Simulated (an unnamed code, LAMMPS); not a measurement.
# Amorphous Si0.7Ge0.3 (120 atoms): cost and accuracy of settings, part 2 of 2

One fixed geometry of amorphous Si0.7Ge0.3 (120 atoms) is solved on a ladder of settings. A setting counts as converged where the r.m.s. difference of forces stays under 1 % of the r.m.s. force.

unnamed code; Kohn-Sham DFT, PBE, PAW (set soft_2), plane waves.

The cell: 84 Si and 36 Ge. The quench rate of 10 K/ps is orders of magnitude faster than experiment. The network of bonds at the start is that of the classical potential that made the cell. Only the Γ point is sampled, in a cell whose shortest periodic width is 14 Å.

So far. Step 6 (Support functions medium): Forces differ from the reference by 0.31 meV/Å r.m.s., 0.15 % of their size, well within a tolerance of 1 %; the energy by -0.60 meV/atom. It took 4.5 min and 15 cycles; the reference's time can't be set against it, since the two runs asked for unlike analyses. The two runs also began from different starting densities, which bears on cycles and time. Step 7 (Functional LDA): Forces differ from the reference by 51 meV/Å r.m.s., 24 % of their size; the pressure by -3.6 GPa.

## Step 9: What the reference run shows (continued)

Electrostatic potential energy in the bc plane at fractional x = 0.164, with atoms of Si and Ge within 0.2 Å of it. With pseudopotentials it is smooth inside the atoms' cores, unlike the true potential.

Values in eV, 13 rows by 16 columns, each cell a mean:
```
  9  10   8   5   8  10   7 -19 -28   2  -4   2   6   9   8   7
  9   7  -1   2   8  10   9   7   7   9   8  -9 -27  -3   3   3
  7  -1 -30 -16   7   8   8   9   9  10   9  -3 -16   2   8   8
  5   6  -2   0 -12  -7   5   5  -9  -6   5   3   7  10  10   7
 -8   9  10   6  -8  -4   8   3 -26 -20   5   6   7   7   1 -23
-10   2   6 -13 -22   4   9   5  -4   3   9   9  -2  -9  -1 -25
 -1 -32  -6 -11 -19   4   8 -11 -31  -5   9   9   2   1   8   8
  6  -1   6   9   8   8   8   3  -6  -4 -15  -1  -7  -5   8   9
  7   7   9  10  10  10  10  10   9  -7 -29  -7   6   5  -8  -6
  7  10  10  10   9  10   9   8   8   5   4   7   7   4 -16 -13
 10  10   8   8   4   5  -6 -25  -2   5   3  -7   2   6   7   8
 10   5 -23 -18   4   6  -6 -25  -1   8  -6 -33  -4   9  10  10
 10   6 -17 -13   8  10   8  -9 -15   5   0   1   8  10  10  10
```
Columns run along b (13.8 Å; values clipped at the 3rd and 97th percentile), rows up along c (13.8 Å). Atoms in or near the plane, at fractional coordinates: Si at (0.46, 0.15), Si at (0.97, 0.61), Si at (0.50, 0.98), Si at (0.17, 0.08), Ge at (0.16, 0.80), Ge at (0.55, 0.66), Ge at (0.77, 0.85), Ge at (0.65, 0.36), Ge at (0.52, 0.49).

Mean intrinsic-atomic-orbital charges: Ge -0.05, Si +0.02 e. Charges this small depend on the projection, at times even in sign. Within 0.4 eV of the Fermi level the largest share is Si p (53 % of the projected weight).

## Step 10: Structure statistics

These statistics describe the geometry on which the runs were made.

Density 3.16 g/cm³, 21.76 Å³ an atom.

g(r), total and by pair (bins of 0.1 Å):

| r (Å) | total | Si-Si | Si-Ge | Ge-Ge |
| --- | --- | --- | --- | --- |
| 2.15 | 0.00 | 0.00 | 0.00 | 0.00 |
| 2.25 | 0.06 | 0.11 | 0.00 | 0.00 |
| 2.35 | 4.30 | 7.10 | 1.83 | 0.57 |
| 2.45 | 5.81 | 4.27 | 7.36 | 6.94 |
| 2.55 | 1.35 | 0.55 | 2.03 | 2.50 |
| 2.65 | 0.37 | 0.17 | 0.59 | 0.45 |
| 2.75 | 0.08 | 0.00 | 0.09 | 0.43 |
| 2.85 | 0.04 | 0.00 | 0.00 | 0.40 |
| 2.95 | 0.07 | 0.13 | 0.00 | 0.00 |
| 3.05 | 0.06 | 0.06 | 0.07 | 0.00 |
| 3.15 | 0.14 | 0.17 | 0.07 | 0.33 |
| 3.25 | 0.14 | 0.11 | 0.20 | 0.00 |
| 3.35 | 0.33 | 0.21 | 0.49 | 0.28 |
| 3.45 | 0.49 | 0.64 | 0.29 | 0.55 |
| 3.55 | 0.85 | 0.74 | 0.87 | 1.28 |
| 3.65 | 1.34 | 1.37 | 1.44 | 0.72 |
| 3.75 | 1.72 | 1.84 | 1.70 | 1.13 |
| 3.85 | 1.93 | 1.99 | 2.14 | 0.65 |
| 3.95 | 2.07 | 2.04 | 2.11 | 2.05 |
| 4.05 | 1.58 | 1.44 | 1.76 | 1.56 |
| 4.15 | 1.88 | 2.16 | 1.28 | 3.16 |
| 4.25 | 1.34 | 1.47 | 1.18 | 1.42 |
| 4.35 | 1.12 | 1.15 | 1.13 | 0.85 |
| 4.45 | 0.96 | 1.01 | 0.90 | 0.97 |
| 4.55 | 0.80 | 0.77 | 0.70 | 1.40 |
| 4.65 | 0.68 | 0.57 | 0.86 | 0.45 |
| 4.75 | 0.94 | 0.86 | 1.10 | 0.57 |
| 4.85 | 0.93 | 0.58 | 1.31 | 1.09 |
| 4.95 | 0.77 | 0.84 | 0.79 | 0.26 |
| 5.05 | 0.82 | 0.85 | 0.92 | 0.25 |
| 5.15 | 0.78 | 0.67 | 0.83 | 1.21 |
| 5.25 | 0.83 | 0.73 | 0.95 | 0.82 |
| 5.35 | 0.89 | 1.01 | 0.82 | 0.56 |
| 5.45 | 0.97 | 0.89 | 1.06 | 0.97 |
| 5.55 | 0.94 | 1.15 | 0.62 | 1.25 |
| 5.65 | 1.05 | 0.99 | 1.10 | 1.10 |
| 5.75 | 0.98 | 0.96 | 1.02 | 0.87 |
| 5.85 | 1.01 | 1.00 | 1.04 | 0.94 |
| 5.95 | 1.12 | 1.21 | 1.13 | 0.54 |
| 6.05 | 1.09 | 1.08 | 1.11 | 1.05 |
| 6.15 | 0.96 | 1.01 | 0.91 | 0.93 |
| 6.25 | 1.03 | 0.87 | 1.14 | 1.31 |
| 6.35 | 0.85 | 0.80 | 0.87 | 1.03 |
| 6.45 | 0.83 | 0.85 | 0.81 | 0.84 |

Bonds by pair of elements; cutoffs follow the first minimum of g(r), held within bounds set by covalent radii, and pairs that aren't listed don't count as bonded:

| pair A-B | cutoff (Å) | bonds | mean length (Å) | spread (Å) | shortest (Å) | B about A | A about B |
| --- | --- | --- | --- | --- | --- | --- | --- |
| Si-Si | 2.83 | 119 | 2.40 | 0.062 | 2.30 | 2.83 | 2.83 |
| Si-Ge | 2.93 | 105 | 2.47 | 0.072 | 2.34 | 1.25 | 2.92 |
| Ge-Ge | 2.98 | 22 | 2.50 | 0.107 | 2.39 | 1.22 | 1.22 |

How many atoms have how many bonded neighbours:

| element | mean | 3 | 4 | 5 |
| --- | --- | --- | --- | --- |
| Ge | 4.14 | 1 | 29 | 6 |
| Si | 4.08 | 0 | 77 | 7 |

Rings of the network by King's shortest-path rule, up to 12 atoms, one path for each pair of neighbours; H, halogens, alkali and alkaline-earth atoms are left out, and the last column divides by all other atoms, bonded or not:

| ring size (atoms) | rings | per network atom |
| --- | --- | --- |
| 3 | 3 | 0.025 |
| 4 | 7 | 0.058 |
| 5 | 69 | 0.575 |
| 6 | 95 | 0.792 |
| 7 | 54 | 0.45 |
| 8 | 4 | 0.033 |
| 9 | 1 | 0.008 |

For some of the pairs, g(r) has its first main peak near 2.4 Å (Si-Si), 2.5 Å (Si-Ge) and 2.5 Å (Ge-Ge). With the cutoffs above, 81 % of Ge atoms have 4 and 92 % of Si atoms have 4 bonded neighbours. Rings of 6 atoms are the most common (41 % of those counted); sizes run from 3 to 9.

Local excerpt of 8 atoms (numbers count through the whole input) about Ge107, which has 3 bonded neighbours where the commonest count for Ge is 4; x, y, z are measured from there.

| atom | x | y | z | distance (Å) | bonds | intrinsic-atomic-orbital charge (e) | Fx | Fy | Fz (eV/Å) |
| --- | --- | --- | --- | --- | --- | --- | --- | --- | --- |
| Ge107 | 0.00 | 0.00 | 0.00 | 0.00 | 3 | -0.15 | 0.11 | -0.08 | 0.40 |
| Si83 | -2.34 | -0.12 | -0.25 | 2.36 | 4 | 0.01 | -0.02 | 0.17 | -0.36 |
| Si27 | 0.82 | -2.21 | -0.42 | 2.40 | 4 | 0.05 | -0.16 | -0.04 | 0.07 |
| Si3 | 1.05 | 2.09 | -0.60 | 2.41 | 4 | 0.08 | -0.07 | -0.08 | 0.09 |
| Ge86 | -2.62 | -2.38 | 0.65 | 3.60 | 4 | -0.06 | -0.22 | -0.04 | -0.04 |
| Si69 | -2.95 | 1.85 | 0.98 | 3.62 | 4 | 0.07 | 0.32 | -0.12 | 0.11 |
| Si34 | 1.86 | 1.53 | -2.76 | 3.66 | 4 | 0.01 | 0.08 | 0.13 | -0.15 |
| Si65 | -0.60 | -3.69 | 0.72 | 3.80 | 4 | 0.03 | 0.21 | 0.15 | -0.01 |

The column of bonds counts only the pairs Si-Si within 2.83 Å, Si-Ge within 2.93 Å, Ge-Ge within 2.98 Å; other neighbours, such as metal atoms beside each other in a compound, aren't counted, and periodic images can show an atom twice.

## Step 11: Results

- free energy per atom: -1733.3221 eV/atom
- pressure: -0.4287 GPa
- r.m.s. force component: 0.2106 eV/Å
- wall time of the 5 DFT runs: 12 min

What this shows: No finished run tests a higher cutoff or a denser k-mesh on its own, so convergence there is open, and in a cell without a clear gap sampling can be the largest error. Of the numerical variants, support functions medium (0.15 %) stays within 1 % of the reference. Among the changes of functional, dispersion, potentials or spin set against this reference, functional r2SCAN (500 eV) moves the forces most, by 74 meV/Å r.m.s. (35 %). At 120 atoms the run with support functions medium takes roughly 3.7 times the time of plane waves (whose run also made extra analyses, so the like-for-like ratio is larger), in 15 SCF cycles against 12. Differences between support functions and plane waves include what basis error the plane-wave run still has.

Counting bands leaves a spacing of only 0.042 eV (at Γ alone), which the smearing bridges: 2 levels are partly filled by over 2 %, so a gap, if any, is small at this level. With the cutoffs above, 81 % of Ge atoms have 4 and 92 % of Si atoms have 4 bonded neighbours.

What to keep in mind: The geometry was minimised with a classical potential after classical dynamics and isn't relaxed at this level: its force components are 0.21 eV/Å r.m.s.

Wall times in the study that this comes from, which may hold more runs than are used here (Si7Ge3, 120 atoms), on shared hosts:

| program | run | level | k-mesh | cutoff | hardware | wall time |
| --- | --- | --- | --- | --- | --- | --- |
| unnamed code | SCF and DOS | PBE | 1×1×1 | 420 eV | 4 threads of Arm Neoverse V1 | 74 s |
| unnamed code | SCF and DOS | r2SCAN | 1×1×1 | 500 eV | 4 threads of Arm Neoverse V1 | 3.5 min |
| unnamed code | SCF and DOS | – | 1×1×1 | 420 eV | 4 threads of Arm Neoverse V1 | 99 s |
| unnamed code | SCF and DOS | PBE, medium-accuracy support functions | 1×1×1 | 420 eV | 4 threads of Arm Neoverse V1 | 4.5 min |
| unnamed code | SCF and DOS | LDA | 1×1×1 | 420 eV | 4 threads of Arm Neoverse V1 | 68 s |

[Logs are printed without paths, hosts, clocks, repeated set-up lines and the standing remarks that a program may print on its own settings, such as how far it seeks lower states.]

[Hosts, paths, dates, database ids (printed as entryN), source tags and the programs' standing remarks are cut or masked in the printed files.]
